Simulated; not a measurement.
# TeMoS monolayer, Janus: modes against uniaxial strain along the armchair direction, normal to a, with the width clamped

Wanted: the shifts of the zone-centre modes of TeMoS monolayer, Janus with strain.

Main program and level: unnamed code; DFT PBEsol, scalar-relativistic, plane waves, PAW; PAW set soft_1.

## (1) The starting structure

The cell holds 3 atoms: 1 Mo, 1 S and 1 Te. Its edges and angles: a = 3.300 Å, b = 3.300 Å, c = 30.400 Å, α = 90.0°, β = 90.0°, γ = 120.0°. Vacuum lies along c. The height across the vacuum is the one that the program set for its solve, not the one typed.

## (2) A rough relaxation first

A rough relaxation comes first, because large forces or stress need no tight tolerances yet. The program lengthens the typed cell of 20.0 Å along the normal to 30.4 Å, as its cut-off of the electrostatics needs, and moves no atom.

The input, input.yaml:

```yaml
crystal:
  lattice:
    - [3.3, 0.0, 0.0]
    - [-1.65, 2.85788, 0.0]
    - [0.0, 0.0, 20.0]
  atoms:
    - { symbol: Mo, position: [0.333333, 0.666667, 0.5] }
    - { symbol: S, position: [0.666667, 0.333333, 0.58] }
    - { symbol: Te, position: [0.666667, 0.333333, 0.415] }
  periodic: [true, true, false]
kpoints:
  mp_grid: { grid: [9, 9, 1] }
hamiltonian:
  xc: pbesol
  pseudopotentials: { kind: paw, paw: { folder: soft_1 }, xc_functional: pbe }
scf:
  occupations: { method: gaussian, width: 0.1 }
output:
  forces: true
  stress: true
  eigenvalues: true
relax:
  adjacent_minimum: "off"
  f_tol: 0.05
  max_steps: 80
  cell: { stress_2d_tol: 0.02 }
```

The run is started by

```bash
$ dft run input.yaml --threads 4 --pin off --max-ram 16384MiB --backend cpu --events-out ev --progress --plain --runs-dir out
```

Numbers of over 12 decimals in the logs are rounded to 6 here.

The program printed:

```text
[...]
F+E_penalty+E_count = -12685.63360382 eV   max|allowed force component| = 1.986e-2 eV/Å   (the final SCF, on the basis selected at the relaxed cell)
  cell:  # Å, volume = 289.1226 Å³
    - [3.313896, 0, 0]
    - [-1.656948, 2.869919, 0]
    - [0, 0, 30.4]
  atoms:
    - { symbol: Mo, position: [0.333333, 0.666667, 0.332563] }
    - { symbol: S, position: [0.666667, 0.333333, 0.380895] }
    - { symbol: Te, position: [0.666667, 0.333333, 0.270095] }
[key lines of the parts left out:]
SCF converged after 8 iterations
Free energy (F): -12685.633604 eV
Fermi energy:    -4.621688 eV
P = ½ c Tr σ = -0.0161 N/m
```

The job ended after 9.1 s (4 threads of Intel Xeon 6975P-C (Granite Rapids), shared host; peak memory 0.65 GiB).

Step by step:

```csv
step,energy less that of the first step (eV),largest force component (eV/Å),volume (Å³)
1,0.0000,4.6964,286.70
2,-0.2189,2.0593,290.14
3,-0.3823,0.6418,290.73
4,-0.3959,0.2347,288.82
5,-0.3979,0.0199,289.12
6*,-0.3980,0.0199,289.12
```

Relaxation steps marked * repeat the geometry before them on a plane-wave basis chosen anew for their cell, so energy and pressure can jump there.

The run keeps the 6 symmetry operations that it works with, so distortions that break them were not tested.

```csv
cell as run,before,after,change
a (Å),3.300,3.314,+0.4 %
b (Å),3.300,3.314,+0.4 %
```

The atoms that moved most (Å, along periodic axes as changes of fractional coordinates times the final cell, across vacuum about the mean position):

```csv
atom,dx,dy,dz,length
Mo1,0.000,0.000,0.110,0.110
Te3,0.000,0.000,-0.089,0.089
S2,0.000,0.000,-0.021,0.021
```

The relaxed structure:

```xyz
3
Lattice="3.3139 0.0000 0.0000 -1.6569 2.8699 0.0000 0.0000 0.0000 30.4000" Properties=species:S:1:pos:R:3
Mo    0.0000    1.9133   10.1099
S     1.6569    0.9566   11.5792
Te    1.6569    0.9566    8.2109
```

Numbers from this step:

```yaml
gap_on_the_k_mesh: 1.179 eV
area_per_atom: 3.17 Å²
```

The relaxation ends with a largest force component of 0.020 eV/Å.

## (3) Bringing the structure to rest

The cell and atoms are relaxed, since residual forces and stress would shift the frequencies.

input.yaml, the sections that differ from step 2:

```yaml
crystal:
  lattice:
    - [3.313896498, 0.0, 0.0]
    - [-1.656948249, 2.8699185528, 0.0]
    - [0.0, 0.0, 30.4]
  atoms:
    - { symbol: Mo, position: [0.3333333333, 0.6666666667, 0.3325630767] }
    - { symbol: S, position: [0.6666666667, 0.3333333333, 0.3808948008] }
    - { symbol: Te, position: [0.6666666667, 0.3333333333, 0.2700947541] }
  periodic: [true, true, false]
scf:
  occupations: { method: gaussian, width: 0.02 }
relax:
  adjacent_minimum: "off"
  f_tol: 0.005
  max_steps: 80
  cell: { stress_2d_tol: 0.02 }
# kpoints, hamiltonian, output: as in step 2
```

The program printed:

```text
[...]
Crystal: 3 atoms, lattice volume = 289.123 Å³
Basis set: ecut = 420 eV, 5753 PW (Γ), exchange–correlation on 48×48×432 points (8 copies of the dense FFT grid, shifted against one another)
Bands: 22, of which v1, the nominal top of the filled ones, is band 18 counted from 1 (17 counted from 0)
Symmetry: 6 space group operations
[...]
k-points: 12 of 81 (time reversal used)
[...]
° read free of the cell's end (the report's vacuum.weakly_bound_levels)
--- Relaxed structure (3 steps of the walk, 2 accepted, 1 SCFs on fresh bases) ---
[...]
cell:  # Å, volume = 289.1971 Å³
    - [3.314323, 0.0, 0]
    - [-1.657162, 2.870288, 0]
    - [0, 0, 30.4]
  atoms:
    - { symbol: Mo, position: [0.333333, 0.666667, 0.332551] }
    - { symbol: S, position: [0.666667, 0.333333, 0.380863] }
    - { symbol: Te, position: [0.666667, 0.333333, 0.270138] }
[key lines of the parts left out:]
SCF converged after 8 iterations
Free energy (F): -12685.633624 eV
Fermi energy:    -4.620695 eV
P = ½ c Tr σ = -0.0014 N/m
```

It took 6 s on 4 threads; peak memory 0.65 GiB.

Little changed from the start: no atom moved by 0.005 Å and no cell edge by 0.1 %.

This step gave:

```
gap on the k-mesh : 1.174 eV
area per atom     : 3.171 Å²
```

## (4) Tight relaxation

Phonons need small forces and stress, so the relaxation is finished with tight tolerances on 9×9×1 k points.

The input, input.yaml:

```yaml
crystal:
  lattice:
    - [3.3143230745, 0.0, 0.0]
    - [-1.6571615372, 2.8702879788, 0.0]
    - [0.0, 0.0, 30.4]
  atoms:
    - { symbol: Mo, position: [0.3333333333, 0.6666666667, 0.3325514139] }
    - { symbol: S, position: [0.6666666667, 0.3333333333, 0.380863399] }
    - { symbol: Te, position: [0.6666666667, 0.3333333333, 0.2701378187] }
  periodic: [true, true, false]
kpoints:
  mp_grid: { grid: [9, 9, 1] }
hamiltonian:
  xc: pbesol
  pseudopotentials: { kind: paw, paw: { folder: soft_1 }, xc_functional: pbe }
scf:
  occupations: { method: fixed }
output:
  forces: true
  stress: true
  eigenvalues: true
  write_density: true
  write_potential: true
  elf: true
  volumetric_format: npy
relax:
  adjacent_minimum: "off"
  f_tol: 0.001
  max_steps: 60
  cell: { stress_2d_tol: 0.002 }
```

The program printed:

```text
[...]
Crystal: 3 atoms, lattice volume = 289.197 Å³
Basis set: ecut = 420 eV, 5753 PW (Γ), exchange–correlation on 48×48×432 points (8 copies of the dense FFT grid, shifted against one another)
Bands: 22, of which v1, the nominal top of the filled ones, is band 18 counted from 1 (17 counted from 0)
Symmetry: 6 space group operations
[...]
k-points: 12 of 81 (time reversal used)
[...]
--- Relaxed structure (1 steps of the walk, 1 accepted, 1 SCFs on fresh bases) ---
[...]
cell:  # Å, volume = 289.1971 Å³
    - [3.314323, -2.886754408753163e-11, 0.0]
    - [-1.657162, 2.870288, 0.0]
    - [0.0, 0.0, 30.4]
  atoms:
    - { symbol: Mo, position: [0.333333, 0.666667, 0.332551] }
    - { symbol: S, position: [0.666667, 0.333333, 0.380863399] }
    - { symbol: Te, position: [0.666667, 0.333333, 0.270138] }
[key lines of the parts left out:]
SCF converged after 10 iterations
Free energy (F): -12685.633624 eV
Fermi energy:    -5.207448 eV
P = ½ c Tr σ = -0.0014 N/m
```

It took 4.1 s on 4 threads; peak memory 0.64 GiB; 15 s of CPU time.

Little changed from the start: no atom moved by 0.005 Å and no cell edge by 0.1 %.

Electrostatic potential energy in the ac plane at fractional y = 0.333, with atoms of S and Te within 0.2 Å of it. With pseudopotentials it is smooth inside the atoms' cores, unlike the true potential.

Ten even steps from '0' (-33 eV) to '9' (1 eV), each cell a mean:
```
99999999999999999
99999999999999999
99999999999999999
99999999999999999
99999999999999999
99999999999999999
99999999999999999
99999999999999999
99999999999999999
99999999999999999
99999999999999999
99999999999999999
99999999999999999
99999999999999999
89999886211111237
76656677654444567
76666676655555567
67888751016765002
89999988776666788
99999999999999999
99999999999999999
99999999999999999
99999999999999999
99999999999999999
```
Columns run along a (3.3 Å; values clipped at the 3rd and 97th percentile), rows up along c (30.4 Å). Atoms in or near the plane, at fractional coordinates: S at (0.67, 0.38), Te at (0.67, 0.27).

ELF in the ac plane at fractional y = 0.333, with atoms of S and Te within 0.2 Å of it. It is the smooth field of the valence electrons, not physical close to the nuclei.

Values, 24 rows by 14 columns, each cell a mean:
```
0.00 0.00 0.00 0.00 0.00 0.00 0.00 0.00 0.00 0.00 0.00 0.00 0.00 0.00
0.00 0.00 0.00 0.00 0.00 0.00 0.00 0.00 0.00 0.00 0.00 0.00 0.00 0.00
0.00 0.00 0.00 0.00 0.00 0.00 0.00 0.00 0.00 0.00 0.00 0.00 0.00 0.00
0.00 0.00 0.00 0.00 0.00 0.00 0.00 0.00 0.00 0.00 0.00 0.00 0.00 0.00
0.00 0.00 0.00 0.00 0.00 0.00 0.00 0.00 0.00 0.00 0.00 0.00 0.00 0.00
0.00 0.00 0.00 0.00 0.00 0.00 0.00 0.00 0.00 0.00 0.00 0.00 0.00 0.00
0.00 0.00 0.00 0.00 0.00 0.00 0.00 0.00 0.00 0.00 0.00 0.00 0.00 0.00
0.00 0.00 0.00 0.00 0.00 0.00 0.00 0.00 0.00 0.00 0.00 0.00 0.00 0.00
0.00 0.00 0.00 0.00 0.00 0.00 0.00 0.00 0.00 0.00 0.00 0.00 0.00 0.00
0.00 0.00 0.00 0.00 0.00 0.00 0.00 0.00 0.00 0.00 0.00 0.00 0.00 0.00
0.00 0.00 0.00 0.00 0.00 0.00 0.00 0.00 0.00 0.00 0.00 0.00 0.00 0.00
0.00 0.00 0.00 0.00 0.00 0.00 0.00 0.00 0.00 0.00 0.00 0.00 0.00 0.00
0.00 0.00 0.00 0.00 0.00 0.01 0.02 0.04 0.06 0.07 0.07 0.05 0.03 0.01
0.15 0.04 0.01 0.02 0.09 0.28 0.47 0.61 0.68 0.71 0.70 0.65 0.55 0.38
0.58 0.28 0.12 0.17 0.43 0.73 0.83 0.76 0.56 0.45 0.49 0.66 0.82 0.80
0.31 0.24 0.22 0.23 0.28 0.40 0.51 0.56 0.53 0.47 0.49 0.55 0.55 0.46
0.33 0.25 0.22 0.23 0.30 0.37 0.40 0.38 0.34 0.32 0.33 0.36 0.40 0.40
0.53 0.41 0.28 0.33 0.49 0.52 0.43 0.27 0.14 0.09 0.11 0.20 0.35 0.48
0.40 0.18 0.08 0.11 0.28 0.54 0.69 0.74 0.75 0.74 0.75 0.75 0.72 0.63
0.03 0.01 0.01 0.01 0.02 0.07 0.14 0.23 0.29 0.32 0.31 0.26 0.19 0.10
0.00 0.00 0.00 0.00 0.00 0.00 0.00 0.00 0.01 0.01 0.01 0.00 0.00 0.00
0.00 0.00 0.00 0.00 0.00 0.00 0.00 0.00 0.00 0.00 0.00 0.00 0.00 0.00
0.00 0.00 0.00 0.00 0.00 0.00 0.00 0.00 0.00 0.00 0.00 0.00 0.00 0.00
0.00 0.00 0.00 0.00 0.00 0.00 0.00 0.00 0.00 0.00 0.00 0.00 0.00 0.00
```
Columns run along a (3.3 Å), rows up along c (30.4 Å). Atoms in or near the plane, at fractional coordinates: S at (0.67, 0.38), Te at (0.67, 0.27).

Valence density in the ac plane at fractional y = 0.333, with atoms of S and Te within 0.2 Å of it. It is the smooth field of the valence electrons, not physical close to the nuclei.

Ten steps, logarithmic in the rise over the least value, from '_' (0 e/Å³) to '@' (11 e/Å³), each cell a mean:
```
__________________________________
__________________________________
__________________________________
__________________________________
__________________________________
__________________________________
__________________________________
__________________________________
__________________________________
__________________________________
__________________________________
__________________________________
__________________________________
__________________............____
::........::::--================--
------------------============----
--------------------========------
--::::::::::--==**%%@@@@@@@@##++==
..__________....::::------::::::..
__________________________________
__________________________________
__________________________________
__________________________________
__________________________________
```
Columns run along a (3.3 Å), rows up along c (30.4 Å). Atoms in or near the plane, at fractional coordinates: S at (0.67, 0.38), Te at (0.67, 0.27).

The largest force component left is 0.32 meV/Å, within the tolerances set.

## (5) Modes at rest

Phonons follow from the second derivative of the energy, found here by linear response.

The modes at rest are the reference of the series.

input.yaml, as its differences from that of step 4:

```diff
@@ -18,13 +18,4 @@
 output:
-  forces: true
-  stress: true
   eigenvalues: true
-  write_density: true
-  write_potential: true
-  elf: true
-  volumetric_format: npy
-relax:
-  adjacent_minimum: "off"
-  f_tol: 0.001
-  max_steps: 60
-  cell: { stress_2d_tol: 0.002 }
+phonons:
+  method: dfpt
```

The program printed:

```text
[...]
Crystal: 3 atoms, lattice volume = 289.197 Å³
Basis set: ecut = 420 eV, 5753 PW (Γ), exchange–correlation on 48×48×432 points (8 copies of the dense FFT grid, shifted against one another)
Bands: 22, of which v1, the nominal top of the filled ones, is band 18 counted from 1 (17 counted from 0)
Symmetry: 6 space group operations
k-points: 25 of 81 (irreducible under 2 space group operations, time reversal used)
[...]
SCF iter   1: F=—  HF=-12686.804622 eV  |F-HF|=—  |Δ(HF+E_count)|=         —  Δρ=3.14e-2  dr2=5.11e0  ethr=3.10e-3  ⟨swp⟩=7.6  Hψ=3346  notcnv=0  defer=45
[...]
SCF iter  15: F=-12685.633624 eV  HF=-12685.633624 eV  |F-HF|=3.82e-11  |Δ(HF+E_count)|=  3.09e-11  Δρ=2.23e-8  dr2=9.84e-12  ethr=1.00e-12  ⟨swp⟩=8.9  Hψ=3337  notcnv=0
SCF 1 converged in 15 iterations: F = -12685.633624 eV  dr2 = 9.84e-12
[...]
DFPT response loops at Γ: preconditioner auto → none (the input reference at scf.mixing.eps_inf says where Resta's filter doesn't serve); β = 0.50; Broyden in place of MSR1
SCF converged after 15 iterations
Free energy (F): -12685.633624 eV
[...]
Internal energy: -12685.633624 eV  (E = F + TS)
E sigma→0 (E₀):  -12685.633624 eV
Fermi energy:    -5.207451 eV
[...]
--- Band table (eV; the first three rows and the last of 25) ---
  k-point 0: bands = [... 14 lower, -7.8321, -6.1786, -6.1786, -5.2075, -2.5563, -2.5563, -1.4066, -1.4066]
  k-point 1: bands = [... 14 lower, -7.6703, -6.4364, -6.3195, -5.2653, -2.7886, -2.4849 (-2.4849°), -2.4340, -1.6290]
  k-point 2: bands = [... 14 lower, -7.8595, -6.9623, -6.3857, -5.7132, -3.6842, -2.8241, -2.6025, -1.5908]
  k-point 24: bands = [... 14 lower, -8.5015, -7.8355, -6.8510, -5.8195, -3.9555, -3.2308, -2.5615, -1.4525]
  ° read free of the cell's end (the report's vacuum.weakly_bound_levels)
--- Phonons (Γ-DFPT): 6 representative perturbations + reference, on 25 of 81 k-points (Σ response iterations 26) ---
  k mesh reduced under 2 symmetry operations, with k and −k counted as one. Each operation leaves every solved perturbation unchanged. A smaller set is not used because it would not reduce the number of displacements times k-points to solve
  ASR residual: 3.797e-5 → 0.000e0 eV/Å²; symmetrization residual: 3.513e-5 eV/Å²
  ASR residual per site (eV/Å²): 2.42e-5 2.73e-5 3.80e-5
  Γ frequencies (cm⁻¹): 0.00 0.00 0.00 162.15 162.15 231.85 336.82 336.82 416.91
  non-analytic LO–TO correction: not included (Born effective charges unavailable; polar crystals: no LO–TO splitting at Γ)
```

Wall time 19 s (4 threads); peak memory 1.1 GiB; 69 s of CPU time.

In the SCF lines HF is the Harris–Foulkes energy and dr2 the Hartree energy of the density residual, in eV; the loop may stop once dr2 is under the threshold and the program's other checks hold. Hψ counts applications of the Hamiltonian.

Numbers from this step:

```
sum-rule residual before enforcement                    : 3.80e-5 eV/Å²
point group                                             : 3m
highest optical mode at the zone centre (no LO-TO term) : 416.9 cm⁻¹
lowest optical zone-centre mode                         : 162.2 cm⁻¹
```

Without the LO-TO term. Patterns of degenerate modes are one choice out of their space. The modes at Γ (shares of kinetic energy by element, %):

```csv
mode,frequency (cm⁻¹),symmetry,Mo %,S %,Te %
1,0.0,acoustic,38,13,50
2,0.0,acoustic,38,13,50
3,0.0,acoustic,38,13,50
4,162.2,E,27,24,49
5,162.2,E,27,24,49
6,231.8,A1,32,18,50
7,336.8,E,35,63,1
8,336.8,E,35,63,1
9,416.9,A1,30,69,0
```

Displacements in mode 5 (162.2 cm⁻¹), the largest set to 1:
```
Mo1 -0.61 -0.06  0.00
S2  -1.00 -0.09  0.00
Te3  0.71  0.06  0.00
```

Displacements in mode 8 (336.8 cm⁻¹), the largest set to 1:
```
Mo1 -0.43  0.00  0.00
S2   1.00  0.00  0.00
Te3  0.07  0.00  0.00
```

Before it was imposed, the acoustic sum rule was missed by 3.8e-5 eV/Å². Small misses are needed for a sound result but don't prove that mesh and cutoff are converged. The lowest optical mode is real, 162 cm⁻¹.

## (6) Relaxation of a member: uniaxial strain of +5 % along the armchair direction, normal to a, with the width clamped

The cell takes a uniaxial strain of +5 % along the armchair direction, normal to a, with the width clamped. The cell is held, and the atoms relax in it.

input.yaml, the sections that differ from step 5:

```yaml
crystal:
  lattice:
    - [3.3143230745, 0.0, 0.0]
    - [-1.6571615372, 3.0138023778, 0.0]
    - [0.0, 0.0, 30.4]
  atoms:
    - { symbol: Mo, position: [0.3350450619, 0.6700901238, 0.3325055819] }
    - { symbol: S, position: [0.6657197937, 0.3314395875, 0.3800522713] }
    - { symbol: Te, position: [0.665901811, 0.331803622, 0.2709947786] }
  periodic: [true, true, false]
scf:
  occupations: { method: gaussian, width: 0.02 }
output:
  forces: true
  stress: true
  eigenvalues: true
relax:
  adjacent_minimum: "off"
  f_tol: 0.001
  max_steps: 60
# kpoints, hamiltonian: as in step 5
# phonons: removed
```

The program printed:

```text
[...]
F+E_penalty+E_count = -12685.55762711 eV   max|allowed force component| = 8.085e-5 eV/Å
  cell:  # Å, volume = 303.6569 Å³
    - [3.3143230745, -2.7492899131066804e-11, 0.0]
    - [-1.657161537225, 3.013802, 0.0]
    - [0.0, 0.0, 30.4]
  atoms:
    - { symbol: Mo, position: [0.335407, 0.670815, 0.332499] }
    - { symbol: S, position: [0.665526, 0.331052, 0.379850] }
    - { symbol: Te, position: [0.665733, 0.331467, 0.271204] }
[key lines of the parts left out:]
SCF converged after 5 iterations
Free energy (F): -12685.557627 eV
Fermi energy:    -4.717813 eV
P = ½ c Tr σ = -2.9460 N/m
```

Wall time 12 s (4 threads); peak memory 0.72 GiB; 45 s of CPU time.

Relaxation path:

```csv
step,energy less that of the first step (eV),largest force component (eV/Å)
1,0.0000,0.0955
2,0.0018,0.2417
3,-0.0007,0.0119
4,-0.0007,0.0036
5,-0.0007,0.0001
```

Relaxation step 2 was tried and not accepted.

The run keeps the 2 symmetry operations that it works with, so distortions that break them were not tested.

Final coordinates:

```xyz
3
Lattice="3.3143 0.0000 0.0000 -1.6572 3.0138 0.0000 0.0000 0.0000 30.4000" Properties=species:S:1:pos:R:3
Mo    0.0000    2.0217   10.1080
S     1.6572    0.9977   11.5474
Te    1.6572    0.9990    8.2446
```

This step gave:

```yaml
gap_on_the_k_mesh: 0.7170 eV
area_per_atom: 3.33 Å²
```

The largest force component left is 0.083 meV/Å.

(Part 1 of 2 ends here.)

[Logs are printed without paths, hosts, clocks, repeated set-up lines and the standing remarks that a program may print on its own settings, such as how far it seeks lower states.]

[Hosts, paths, dates, database ids (printed as entryN), source tags and the programs' standing remarks are cut or masked in the printed files.]
